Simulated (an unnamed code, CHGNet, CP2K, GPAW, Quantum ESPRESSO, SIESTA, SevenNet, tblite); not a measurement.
## Atom list for Random cubic perovskite-type alloy of BaTiO3 and PbTiO3 (40 atoms)

The starting structure: Cubic perovskite-type BaTiO3, 2 x 2 x 2 conventional cells, 4 of 8 Ba sites given to Pb at random (x = 0.500), lattice by Vegard's rule (cell 3.985, 3.985, 3.985, 90, 90, 90); not relaxed, displaced by a Gaussian of 0.02 Å. Then every atom was moved at random, 0.03 Å r.m.s. a Cartesian component.

This is the built cell with every atom moved at random. Method: Kohn-Sham DFT, PBE, GTH-PBE pseudopotentials, Gaussian and plane waves, DZVP-MOLOPT-SR-GTH, orbital transformation; 800/50 Ry (CP2K 2026.2); Γ point.

Cell vectors (Å):

```
7.970 0.000 0.000
0.000 7.970 0.000
0.000 0.000 7.970
```

Positions (Å):

```
1 Pb 7.925 7.953 0.044
2 Ti 2.097 1.992 1.998
3 O 2.041 2.022 7.907
4 O 0.017 1.936 2.038
5 O 2.028 0.043 2.047
6 Pb 7.914 7.904 4.056
7 Ti 1.958 1.984 5.974
8 O 2.018 1.925 4.009
9 O 7.941 1.950 5.931
10 O 2.013 7.884 5.978
11 Ba 0.004 4.003 7.967
12 Ti 1.965 5.934 1.967
13 O 2.007 5.991 7.937
14 O 7.940 5.974 1.973
15 O 2.022 4.010 1.999
16 Pb 7.938 4.001 3.978
17 Ti 1.896 5.945 5.941
18 O 2.062 5.910 3.975
19 O 7.931 5.960 5.993
20 O 1.912 3.947 5.942
21 Pb 3.995 7.936 0.013
22 Ti 6.058 1.928 1.928
23 O 6.052 2.018 0.009
24 O 3.948 1.975 1.949
25 O 6.013 7.957 1.982
26 Ba 4.004 0.006 3.984
27 Ti 6.021 1.969 5.966
28 O 5.976 1.975 4.038
29 O 3.918 1.938 5.922
30 O 6.060 7.933 6.051
31 Ba 3.952 3.970 7.944
32 Ti 5.972 5.903 2.043
33 O 6.013 5.966 7.941
34 O 3.995 5.947 2.017
35 O 5.955 3.962 1.939
36 Ba 3.953 3.977 3.954
37 Ti 5.968 5.945 5.930
38 O 6.039 6.024 4.000
39 O 3.962 5.967 5.951
40 O 5.931 3.976 6.026
```

Q: Give the force and the charge of every atom.

Columns: atom, q, fx, fy, fz (forces in eV/Å, q the Mulliken charge in e).

```
1 1.19 0.083 -0.202 -0.116
2 0.64 -0.203 -1.892 -0.050
3 -0.66 -0.586 -0.185 0.675
4 -0.63 -1.252 0.561 -0.054
5 -0.64 -0.305 -0.133 -0.248
6 1.20 0.473 0.597 -0.254
7 0.64 0.909 -0.268 0.014
8 -0.65 -0.378 0.522 -0.586
9 -0.61 -0.327 -0.076 0.027
10 -0.63 -0.490 -0.210 -0.083
11 1.53 -0.130 -0.253 -0.015
12 0.67 -0.453 0.396 -0.111
13 -0.66 0.351 -0.231 1.151
14 -0.64 0.662 0.132 0.128
15 -0.67 -0.536 0.222 0.101
16 1.15 0.268 -0.574 0.049
17 0.62 -0.128 1.352 -0.388
18 -0.65 -0.241 0.177 -0.368
19 -0.62 0.779 -0.235 -0.182
20 -0.68 0.061 0.161 0.045
21 1.16 -0.238 -0.311 -0.454
22 0.64 2.082 -1.239 -0.208
23 -0.64 -0.562 0.035 0.689
24 -0.64 0.083 0.251 0.215
25 -0.64 -0.479 0.846 0.006
26 1.52 -0.395 -0.164 0.276
27 0.64 0.345 -0.509 -1.249
28 -0.66 -0.273 0.364 -0.145
29 -0.69 0.447 -0.049 0.316
30 -0.65 -0.363 0.578 0.163
31 1.44 0.393 0.250 -0.350
32 0.64 -0.346 -0.764 -1.325
33 -0.67 0.140 0.442 0.764
34 -0.68 0.467 0.448 -0.256
35 -0.67 -0.082 0.639 0.597
36 1.46 0.210 -0.299 0.612
37 0.61 -1.450 -0.150 0.954
38 -0.65 0.145 0.025 -0.469
39 -0.70 0.994 -0.140 0.170
40 -0.68 0.244 -0.120 -0.023
```

Only the Γ point is sampled, in a cell whose shortest periodic width is 8 Å.

The r.m.s. force component is 0.551 eV/Å; the longest force, 2.43 eV/Å, acts on Ti22.

The run (CP2K, single point, PBE, BaTi2PbO6, 40 atoms, k-mesh 1×1×1, basis DZVP-MOLOPT-SR-GTH) took 1.9 min on 4 MPI ranks of Arm Neoverse V2, shared host.

[Logs are printed without paths, hosts, clocks, repeated set-up lines and the standing remarks that a program may print on its own settings, such as how far it seeks lower states.]

[Hosts, paths, dates, database ids (printed as entryN), source tags and the programs' standing remarks are cut or masked in the printed files.]

[This study's Quantum ESPRESSO runs used version 7.5.]
